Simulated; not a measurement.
## WO2 monolayer (2H): modes against uniaxial strain along the armchair direction, normal to a, with the width clamped

Aim: how do the optical modes of WO2 monolayer (2H) shift and split under this strain?

Main program and level: unnamed code; DFT LDA, scalar-relativistic, plane waves, PAW; PAW set soft_1.

## 1. The starting structure

The cell holds 3 atoms: 1 W and 2 O. Cell: a = 2.820 Å, b = 2.820 Å, c = 28.700 Å, α = 90.0°, β = 90.0°, γ = 120.0°. Vacuum lies along c. The height across the vacuum is the one that the program set for its solve, not the one typed.

## 2. Relaxation

The cell and atoms are relaxed, since residual forces and stress would shift the frequencies. The program lengthens the typed cell of 20.0 Å along the normal to 28.7 Å, as its cut-off of the electrostatics needs, and moves no atom.

Input file input.yaml:

```yaml
crystal:
  lattice:
    - [2.82, 0.0, 0.0]
    - [-1.41, 2.44219, 0.0]
    - [0.0, 0.0, 20.0]
  atoms:
    - { symbol: W, position: [0.333333, 0.666667, 0.5] }
    - { symbol: O, position: [0.666667, 0.333333, 0.56125] }
    - { symbol: O, position: [0.666667, 0.333333, 0.43875] }
  periodic: [true, true, false]
kpoints:
  mp_grid: { grid: [12, 12, 1] }
hamiltonian:
  xc: lda
  pseudopotentials: { kind: paw, paw: { folder: soft_1 }, xc_functional: pbe }
scf:
  occupations: { method: gaussian, width: 0.02 }
output:
  forces: true
  stress: true
  eigenvalues: true
relax:
  adjacent_minimum: "off"
  f_tol: 0.005
  max_steps: 80
  cell: { stress_2d_tol: 0.02 }
```

Started as:

```sh
$ dft run input.yaml --threads 4 --pin off --max-ram 16384MiB --backend cpu --events-out ev --progress --plain --runs-dir out
```

Numbers of over 12 decimals in the logs are rounded to 6 here.

Log:

```text
Warning: crystal.periodic: the lattice vector that does not repeat stood 0.000° off the slab's normal, 20.000 Å along it as the deck builds it. The run solves the slab on a vector along the normal, 28.700 Å long, with every atom where it was (on the deck's vector they left 17.55 Å outside them, and the widest stretch free of ions among them is 1.23 Å). A fractional position that the run reports is one of the run's ce [...]
Warning: the atoms were moved onto the symmetric positions of the space group found under crystal.symmetry.tolerance 1.0e-5 (fractional; no operation is sought that the atoms, as they stand in a round, miss by more than twice it, and no atom is moved by as much as it), and the run uses the moved positions. Before a round's move an operation carried an atom to 3.76e-6 Å from where it should land, the largest such dist [...]
crystal.periodic: the lattice vector that does not repeat stood 0.000° off the slab's normal, 20.000 Å along it as the deck builds it. The run solves the slab on a vector along the normal, 28.700 Å long, with every atom where it was (on the deck's vector they left 17.55 Å outside them, and the widest stretch free of ions among them is 1.23 Å). A fractional position that the run reports is one of the run's cell, which [...]
Engine: dft, aarch64-unknown-linux-gnu
Pseudopotentials: kind: paw
Pseudopotential: W, paw, valence charge 14, recommended cutoff 420 eV (normal), soft_1/W.paw
Pseudopotential: O, paw, valence charge 6, recommended cutoff 420 eV (normal), soft_1/O.paw
Functional definition: SPW92
  exchange = slater_x
  correlation = pw_c
Crystal: 3 atoms, lattice volume = 197.656 Å³
Basis set: ecut = 420 eV, 3899 PW (Γ)
Bands: 17, of which v1, the nominal top of the filled ones, is band 13 counted from 1 (12 counted from 0)
Symmetry: 12 space group operations
Space group: P-6m2 (ITA 187), of the structure as read, at distance tolerance 5.8e-5 Å
k-points: 19 of 144 (time reversal used)
Non-local potential: W, projectors of the file, l = 0: 3, l = 1: 2, l = 2: 2, l = 3: 1
Non-local potential: O, projectors of the file, l = 0: 2, l = 1: 2, l = 2: 1
PAW form: soft (Blöchl's): semilocal exchange-correlation on the pseudo side does not see the compensation charge
PAW frozen core: W, regenerated for the run's functional, and the local potential with it (the file was generated under x = pbe(κ = 0.804, μ = 0.219515), c = pbe(β = 0.066725))
PAW frozen core: O, regenerated for the run's functional, and the local potential with it (the file was generated under x = pbe(κ = 0.804, μ = 0.219515), c = pbe(β = 0.066725))
PAW one-centre angular grid: W, 590 points (default); XC on 64 Gauss nodes
PAW one-centre angular grid: O, 110 points (default); XC on 64 Gauss nodes
Initial density: superposition of atomic densities (neutral atoms: chi_scale 0, normalization atom)
Initial wavefunctions: pseudopotential atomic-orbital guess
Functional: x = slater, c = lda
SCF iter   1: F=—  HF=-11244.349523 eV  |F-HF|=—  |Δ(HF+E_count)|=         —  Δρ=6.64e-2  dr2=9.37e0  ethr=3.10e-3  ⟨swp⟩=14.5  Hψ=2958  notcnv=0
preconditioner: auto → none  [insulator: Δε(μ)=1.886 eV  Ē_g=13.352 eV  σ=0.020 eV  W_gap=1.00  n_scr=16 (ndim 8)  ℏωp=11.2 eV  f_vac=0.800  D(μ)=0.00/eV (n_scr^D=0)  ε∞_Penn≈1.7]
SCF iter   2: F=—  HF=-11244.727820 eV  |F-HF|=—  |Δ(HF+E_count)|=   3.78e-1  Δρ=8.07e-2  dr2=1.45e1  ethr=3.10e-3  ⟨swp⟩=6.6  Hψ=1514  notcnv=0
preconditioner: auto → LDOS  [insulator: Δε(μ)=0.209 eV  Ē_g=10.711 eV  σ=0.020 eV  W_gap=0.57  n_scr=16 (ndim 8)  ℏωp=11.2 eV  f_vac=0.807  D(μ)=0.99/eV (n_scr^D=8)  ε∞_Penn≈2.1  β→1.0]
SCF iter   3: F=—  HF=-11242.161864 eV  |F-HF|=—  |Δ(HF+E_count)|=    2.57e0  Δρ=1.21e-2  dr2=9.84e-2  ethr=3.10e-3  ⟨swp⟩=5.3  Hψ=1212  notcnv=0
SCF iter   4: F=—  HF=-11242.146965 eV  |F-HF|=—  |Δ(HF+E_count)|=   1.49e-2  Δρ=2.09e-3  dr2=2.11e-2  ethr=3.78e-4  ⟨swp⟩=3.6  Hψ=1010  notcnv=0
SCF iter   5: F=—  HF=-11242.142157 eV  |F-HF|=—  |Δ(HF+E_count)|=   4.81e-3  Δρ=1.09e-3  dr2=4.02e-3  ethr=8.10e-5  ⟨swp⟩=3.1  Hψ=728  notcnv=0
SCF iter   6: F=—  HF=-11242.141326 eV  |F-HF|=—  |Δ(HF+E_count)|=   8.31e-4  Δρ=2.78e-4  dr2=1.91e-4  ethr=1.55e-5  ⟨swp⟩=3.8  Hψ=840  notcnv=0
SCF iter   7: F=—  HF=-11242.141293 eV  |F-HF|=—  |Δ(HF+E_count)|=   3.31e-5  Δρ=5.32e-5  dr2=8.08e-6  ethr=7.34e-7  ⟨swp⟩=4.1  Hψ=755  notcnv=0
SCF iter   8: F=—  HF=-11242.141389 eV  |F-HF|=—  |Δ(HF+E_count)|=   9.55e-5  Δρ=1.16e-5  dr2=3.77e-7  ethr=3.11e-8  ⟨swp⟩=3.1  Hψ=648  notcnv=0
SCF iter   9: F=-11242.141389 eV  HF=-11242.141389 eV  |F-HF|=2.02e-8  |Δ(HF+E_count)|=   8.66e-8  Δρ=2.72e-6  dr2=2.52e-8  ethr=3.85e-10  ⟨swp⟩=12.7  Hψ=2293  notcnv=0
SCF 1 converged in 9 iterations: F = -11242.141389 eV  dr2 = 2.52e-8
  greatest PAW one-centre occupation: 0.999 electrons in one spin orbital (limit 2), on the W atom at site 0 (counted from 0), in its partial waves of l = 0
relax step   1: F+E_penalty+E_count = -11242.14138851 eV  Δ(F+E_penalty+E_count) = +0.000e0 eV  max|allowed force component| = 5.017e-1 eV/Å  Δτ_max = 0.0000 Å  P = -4.461 N/m  Ω = 197.656 Å³  fix = [c, alpha, beta]  reactions: c -0.000 N/m  (9 SCF iters, dr2 threshold 1.00e-7 eV, accepted)
Crystal: 3 atoms, lattice volume = 192.655 Å³
Basis set: ecut = 420 eV, 3815 PW (Γ)
Initial density: handed on by an earlier stage of this run
Initial wavefunctions: those handed on with the density
iter 1 solved again at ethr=1.25e-5 eV; its pass at ethr=3.10e-3 eV (dr2=3.25e-3 eV) is discarded
SCF iter   1: F=—  HF=-11242.167295 eV  |F-HF|=—  |Δ(HF+E_count)|=         —  Δρ=1.94e-3  dr2=6.01e-3  ethr=1.25e-5  ⟨swp⟩=5.4  Hψ=3315  notcnv=0
eigensolver tolerance schedule calibrated: the retry pair's looser diagonalisation under-reported the residual by θ = 0.46 (0.19/decade); ethr = c·dr2/N_el runs at the constant in force after the calibration composes with the one it found (an armed cap, an earlier calibration), c = 2.7e-2
preconditioner: auto → none  [insulator: Δε(μ)=1.546 eV  Ē_g=12.098 eV  σ=0.020 eV  W_gap=1.00  n_scr=16 (ndim 8)  ℏωp=11.4 eV  f_vac=0.811  D(μ)=0.00/eV (n_scr^D=0)  ε∞_Penn≈1.9]
SCF iter   2: F=—  HF=-11242.165509 eV  |F-HF|=—  |Δ(HF+E_count)|=   1.79e-3  Δρ=8.40e-4  dr2=1.23e-3  ethr=6.28e-6  ⟨swp⟩=4.2  Hψ=880  notcnv=0
SCF iter   3: F=—  HF=-11242.165413 eV  |F-HF|=—  |Δ(HF+E_count)|=   9.55e-5  Δρ=5.57e-4  dr2=6.77e-4  ethr=1.29e-6  ⟨swp⟩=4.2  Hψ=1007  notcnv=0
SCF iter   4: F=—  HF=-11242.165403 eV  |F-HF|=—  |Δ(HF+E_count)|=   1.08e-5  Δρ=2.34e-4  dr2=9.70e-5  ethr=7.07e-7  ⟨swp⟩=2.9  Hψ=570  notcnv=0
SCF iter   5: F=—  HF=-11242.165392 eV  |F-HF|=—  |Δ(HF+E_count)|=   1.05e-5  Δρ=5.51e-5  dr2=4.96e-6  ethr=1.01e-7  ⟨swp⟩=3.7  Hψ=759  notcnv=0
SCF iter   6: F=-11242.165392 eV  HF=-11242.165392 eV  |F-HF|=3.55e-8  |Δ(HF+E_count)|=   3.43e-7  Δρ=9.33e-6  dr2=8.81e-8  ethr=3.13e-10  ⟨swp⟩=10.1  Hψ=2601  notcnv=0
the search or the solves at the SCF's close seem to have found levels that the self-consistency loop had missed (the run counts 1). By its estimate they hold under 1e-12 electrons; where the run keeps them, the occupations were computed again with them
SCF 2 converged in 6 iterations: F = -11242.165392 eV  dr2 = 8.81e-8
relax step   2: F+E_penalty+E_count = -11242.16539181 eV  Δ(F+E_penalty+E_count) = -2.400e-2 eV  max|allowed force component| = 1.478e-1 eV/Å  Δτ_max = 0.0016 Å  P = +0.992 N/m  Ω = 192.655 Å³  energy of the carried Pulay correction = +3.357e-3 eV  fix = [c, alpha, beta]  reactions: c +0.000 N/m  (6 SCF iters, dr2 threshold 3.00e-7 eV, accepted)
Crystal: 3 atoms, lattice volume = 194.058 Å³
Basis set: ecut = 420 eV, 3839 PW (Γ)
iter 1 solved again at ethr=1.27e-6 eV; its pass at ethr=3.10e-3 eV (dr2=3.29e-4 eV) is discarded
SCF iter   1: F=—  HF=-11242.166814 eV  |F-HF|=—  |Δ(HF+E_count)|=         —  Δρ=6.65e-4  dr2=3.65e-4  ethr=1.27e-6  ⟨swp⟩=5.4  Hψ=3066  notcnv=0
preconditioner: auto → none  [insulator: Δε(μ)=1.376 eV  Ē_g=12.091 eV  σ=0.020 eV  W_gap=1.00  n_scr=16 (ndim 8)  ℏωp=11.3 eV  f_vac=0.812  D(μ)=0.00/eV (n_scr^D=0)  ε∞_Penn≈1.9]
SCF iter   2: F=—  HF=-11242.166717 eV  |F-HF|=—  |Δ(HF+E_count)|=   9.69e-5  Δρ=2.78e-4  dr2=9.37e-5  ethr=1.27e-6  ⟨swp⟩=2.4  Hψ=547  notcnv=0
SCF iter   3: F=—  HF=-11242.166815 eV  |F-HF|=—  |Δ(HF+E_count)|=   9.78e-5  Δρ=2.41e-4  dr2=9.89e-5  ethr=3.60e-7  ⟨swp⟩=3.4  Hψ=693  notcnv=0
SCF iter   4: F=—  HF=-11242.166795 eV  |F-HF|=—  |Δ(HF+E_count)|=   1.99e-5  Δρ=5.78e-5  dr2=2.30e-6  ethr=3.60e-7  ⟨swp⟩=2.7  Hψ=515  notcnv=0
SCF iter   5: F=-11242.166795 eV  HF=-11242.166796 eV  |F-HF|=9.16e-8  |Δ(HF+E_count)|=   3.94e-7  Δρ=1.56e-5  dr2=1.93e-7  ethr=1.15e-9  ⟨swp⟩=9.2  Hψ=2550  notcnv=0
SCF 3 converged in 5 iterations: F = -11242.166795 eV  dr2 = 1.93e-7
relax step   3: F+E_penalty+E_count = -11242.16679548 eV  Δ(F+E_penalty+E_count) = -1.404e-3 eV  max|allowed force component| = 4.941e-2 eV/Å  Δτ_max = 0.0092 Å  P = -0.045 N/m  Ω = 194.058 Å³  energy of the carried Pulay correction = +2.406e-3 eV  fix = [c, alpha, beta]  reactions: c -0.000 N/m  (5 SCF iters, dr2 threshold 3.00e-7 eV, accepted)
[...]
relax step   4: F+E_penalty+E_count = -11242.16698480 eV  Δ(F+E_penalty+E_count) = -1.893e-4 eV  max|allowed force component| = 1.276e-3 eV/Å  Δτ_max = 0.0019 Å  P = -0.005 N/m  Ω = 193.922 Å³  energy of the carried Pulay correction = +2.498e-3 eV  fix = [c, alpha, beta]  reactions: c -0.000 N/m  (5 SCF iters, dr2 threshold 1.53e-7 eV, accepted)
[...]
relax step   5: F+E_penalty+E_count = -11242.16478172 eV  Δ(F+E_penalty+E_count) = +2.203e-3 eV  max|allowed force component| = 1.995e-3 eV/Å  Δτ_max = 0.0000 Å  P = -0.073 N/m  Ω = 193.922 Å³  fix = [c, alpha, beta]  reactions: c -0.000 N/m  stress off target by 7.30e-2 N/m on what of the cell is left free  SCF on the basis re-selected at this cell (its energy is not comparable with the rows above)  (7 SCF iters)
[...]
relax step   6: F+E_penalty+E_count = -11242.16483368 eV  Δ(F+E_penalty+E_count) = -5.196e-5 eV  max|allowed force component| = 1.043e-3 eV/Å  Δτ_max = 0.0000 Å  P = +0.002 N/m  Ω = 193.852 Å³  energy of the carried Pulay correction = +4.662e-5 eV  fix = [c, alpha, beta]  reactions: c +0.000 N/m  (5 SCF iters, dr2 threshold 8.59e-9 eV, accepted)
iter 1 solved again at ethr=1.64e-7 eV; its pass at ethr=3.10e-3 eV (dr2=4.27e-5 eV) is discarded
SCF iter   1: F=—  HF=-11242.164698 eV  |F-HF|=—  |Δ(HF+E_count)|=         —  Δρ=1.40e-6  dr2=1.70e-9  ethr=1.64e-7  ⟨swp⟩=7.2  Hψ=5095  notcnv=0
eigensolver tolerance schedule: the retry pair's looser diagonalisation over-reported the residual by 25167.32 of it (diagonalisation noise at an unbounded share of the residual, at the tolerance the schedule requests for it); recorded, not acted on — ethr = c·dr2/N_el stays at c = 1.0e-1
SCF iter   2: F=—  HF=-11242.164799 eV  |F-HF|=—  |Δ(HF+E_count)|=   1.01e-4  Δρ=9.08e-7  dr2=2.03e-9  ethr=6.52e-12  ⟨swp⟩=7.1  Hψ=1486  notcnv=0
SCF iter   3: F=—  HF=-11242.164799 eV  |F-HF|=—  |Δ(HF+E_count)|=  4.91e-10  Δρ=6.10e-7  dr2=3.83e-10  ethr=6.52e-12  ⟨swp⟩=2.6  Hψ=478  notcnv=0
SCF iter   4: F=—  HF=-11242.164799 eV  |F-HF|=—  |Δ(HF+E_count)|=  3.82e-11  Δρ=5.24e-7  dr2=5.27e-10  ethr=1.47e-12  ⟨swp⟩=3.8  Hψ=741  notcnv=0
SCF iter   5: F=—  HF=-11242.164799 eV  |F-HF|=—  |Δ(HF+E_count)|=  8.91e-11  Δρ=7.92e-8  dr2=2.32e-11  ethr=1.47e-12  ⟨swp⟩=3.2  Hψ=640  notcnv=0
SCF iter   6: F=-11242.164799 eV  HF=-11242.164799 eV  |F-HF|=2.36e-11  |Δ(HF+E_count)|=  3.27e-11  Δρ=2.20e-8  dr2=1.03e-12  ethr=1.00e-12  ⟨swp⟩=12.0  Hψ=2700  notcnv=0
SCF 7 converged in 6 iterations: F = -11242.164799 eV  dr2 = 1.03e-12
relax step   7: F+E_penalty+E_count = -11242.16479856 eV  Δ(F+E_penalty+E_count) = +3.512e-5 eV  max|allowed force component| = 1.038e-3 eV/Å  Δτ_max = 0.0000 Å  P = +0.001 N/m  Ω = 193.852 Å³  fix = [c, alpha, beta]  reactions: c +0.000 N/m  stress off target by 1.26e-3 N/m on what of the cell is left free  SCF on the basis re-selected at this cell (its energy is not comparable with the rows above)  (6 SCF iters)
basis re-selected at this cell: Δ(F+E_penalty+E_count) = +3.512e-5 eV, ΔP = -0.001 N/m vs the last step (what re-selecting the basis moved, of the pressure what is left beyond the Pulay correction that the steps carried, after the strain that the cell walked since its last selection, with what the two solves' SCF thresholds leave and, on support functions, any second-order correction that the steps lacked; it is no m [...]
SCF converged after 6 iterations
Free energy (F): -11242.164799 eV
Harris-Foulkes:  -11242.164799 eV  (|F-HF|=2.36e-11)
Internal energy: -11242.164799 eV  (E = F + TS)
E sigma→0 (E₀):  -11242.164799 eV
Fermi energy:    -5.847824 eV
--- Per-component energies (eV) ---
  E_band       = -712.295253
  E_kinetic    = 758.307195
  E_local      = -56351.844318  (includes V_loc(G=0)·N_el)
  E_nonlocal   = 88.619267
  E_hartree    = 27729.923512
  E_xc         = -406.497064
  E_vxc        = -412.265442  (∫ρ·V_xc dr)
  E_paw        = -8627.172891  (= ΣΔE_a)
  E_vpaw       = -254.960835  (= ΣTr[D̂ρ^β])
  E_aug_tail   = 0.001754  (compensation charges beyond the density's cutoff)
  E_ewald      = 25566.020654
  E_core_change = 0.477092  (= ΣΔE_core)
  E_smearing   = -0.000000  (= −TS)
  E_closure    = 0.000000  (closes the sum)
  Σ components = -11242.164799   (vs F -11242.164799, Δ=0.00e0)
--- Forces (eV/Å), atoms counted from 1 ---
  atom   1  W      0.00000000    -0.00000000     0.00000000
  atom   2  O      0.00000000     0.00000000     0.00103819
  atom   3  O      0.00000000     0.00000000    -0.00103819
  max |Σ_I F_I| component: 3.98e-16 eV/Å
--- 2D stress c σ (N/m, compression-positive) ---
        0.001258      -0.000000       0.000000
        0.000000       0.001258       0.000000
        0.000000       0.000000       0.000000
  P = ½ c Tr σ = 0.0013 N/m
--- Band table (eV; the first three rows and the last of 19) ---
  k-point 0: bands = [... 9 lower, -11.2804, -11.2804, -10.2749, -6.5520, -4.5578, -4.5578, -3.5560, -3.5560]
  k-point 1: bands = [... 9 lower, -11.5738, -11.4255, -10.0853, -6.7963, -4.5260, -4.4240, -3.6819, -3.3538]
  k-point 2: bands = [... 9 lower, -12.0896, -11.7892, -9.9083, -7.4768, -4.3973, -4.0623, -3.7765, -2.8385]
  k-point 18: bands = [... 9 lower, -12.5031, -11.1508, -10.5758, -8.2520, -5.1435, -1.8732, -1.7377, -1.2631]
--- Relaxed structure (5 steps of the walk, 5 accepted, 2 SCFs on fresh bases) ---
  F+E_penalty+E_count = -11242.16479856 eV   max|allowed force component| = 1.038e-3 eV/Å   (the final SCF, on the basis selected at the relaxed cell)
  cell:  # Å, volume = 193.8523 Å³
    - [2.792732, 0.0, 0.0]
    - [-1.396366, 2.418577, 0.0]
    - [0.0, 0.0, 28.700000]
  atoms:
    - { symbol: W, position: [0.333333, 0.666667, 0.348432] }
    - { symbol: O, position: [0.666667, 0.333333, 0.390803] }
    - { symbol: O, position: [0.666667, 0.333333, 0.306061] }
```

Elapsed: 13 s, on 4 threads of Arm Neoverse V2, shared host; peak memory 0.44 GiB; 48 s of CPU time.

The steps of the relaxation:

```
step  energy less that of the first step (eV)  largest force component (eV/Å)  volume (Å³)
   1                                   0.0000                          0.5017       197.66
   2                                  -0.0240                          0.1478       192.66
   3                                  -0.0254                          0.0494       194.06
   4                                  -0.0256                          0.0013       193.92
  5*                                  -0.0234                          0.0020       193.92
   6                                  -0.0234                          0.0010       193.85
  7*                                  -0.0234                          0.0010       193.85
```

Relaxation steps marked * repeat the geometry before them on a plane-wave basis chosen anew for their cell, so energy and pressure can jump there.

The run keeps the 12 symmetry operations that it works with, so distortions that break them were not tested.

```
cell as run  before  after  change
      a (Å)   2.820  2.793  -1.0 %
      b (Å)   2.820  2.793  -1.0 %
```

The relaxed structure:

```xyz
3
Lattice="2.7927 0.0000 0.0000 -1.3964 2.4186 0.0000 0.0000 0.0000 28.7000" Properties=species:S:1:pos:R:3
W     0.0000    1.6124   10.0000
O     1.3964    0.8062   11.2160
O     1.3964    0.8062    8.7840
```

This step gave:

```yaml
gap_on_the_k_mesh: 1.409 eV
area_per_atom: 2.251 Å²
```

The relaxation ends with a largest force component of 0.0010 eV/Å.

## 3. Tight relaxation

Phonons need small forces and stress, so the relaxation is finished with tight tolerances on 12×12×1 k points.

input.yaml, the sections that differ from step 2:

```yaml
crystal:
  lattice:
    - [2.7927317448, 0.0, 0.0]
    - [-1.3963658724, 2.418576637, 0.0]
    - [0.0, 0.0, 28.7]
  atoms:
    - { symbol: W, position: [0.3333333333, 0.6666666667, 0.3484320557] }
    - { symbol: O, position: [0.6666666667, 0.3333333333, 0.3908030299] }
    - { symbol: O, position: [0.6666666667, 0.3333333333, 0.3060610816] }
  periodic: [true, true, false]
scf:
  occupations: { method: fixed }
relax:
  adjacent_minimum: "off"
  f_tol: 0.001
  max_steps: 60
  cell: { stress_2d_tol: 0.002 }
# kpoints, hamiltonian, output: as in step 2
```

Log:

```text
[...]
Crystal: 3 atoms, lattice volume = 193.852 Å³
Basis set: ecut = 420 eV, 3827 PW (Γ)
Bands: 17, of which v1, the nominal top of the filled ones, is band 13 counted from 1 (12 counted from 0)
Symmetry: 12 space group operations
[...]
k-points: 19 of 144 (time reversal used)
[...]
--- Relaxed structure (3 steps of the walk, 3 accepted, 1 SCFs on fresh bases) ---
[...]
cell:  # Å, volume = 193.8515 Å³
    - [2.792726, 0, 0]
    - [-1.396363, 2.418572, 0]
    - [0, 0, 28.7]
  atoms:
    - { symbol: W, position: [0.333333, 0.666667, 0.348432] }
    - { symbol: O, position: [0.666667, 0.333333, 0.390804] }
    - { symbol: O, position: [0.666667, 0.333333, 0.306060] }
[key lines of the parts left out:]
SCF converged after 10 iterations
Free energy (F): -11242.164799 eV
Fermi energy:    -6.552318 eV
P = ½ c Tr σ = 0.0001 N/m
```

Run time: 7.7 s. Hardware: 4 threads; peak memory 0.43 GiB.

Little changed from the start: no atom moved by 0.005 Å and no cell edge by 0.1 %.

The largest force component left is 0.0032 meV/Å, within the tolerances set.

(Part 1 of 3 ends here.)

[Logs are printed without paths, hosts, clocks, repeated set-up lines and the standing remarks that a program may print on its own settings, such as how far it seeks lower states.]

[Hosts, paths, dates, database ids (printed as entryN), source tags and the programs' standing remarks are cut or masked in the printed files.]
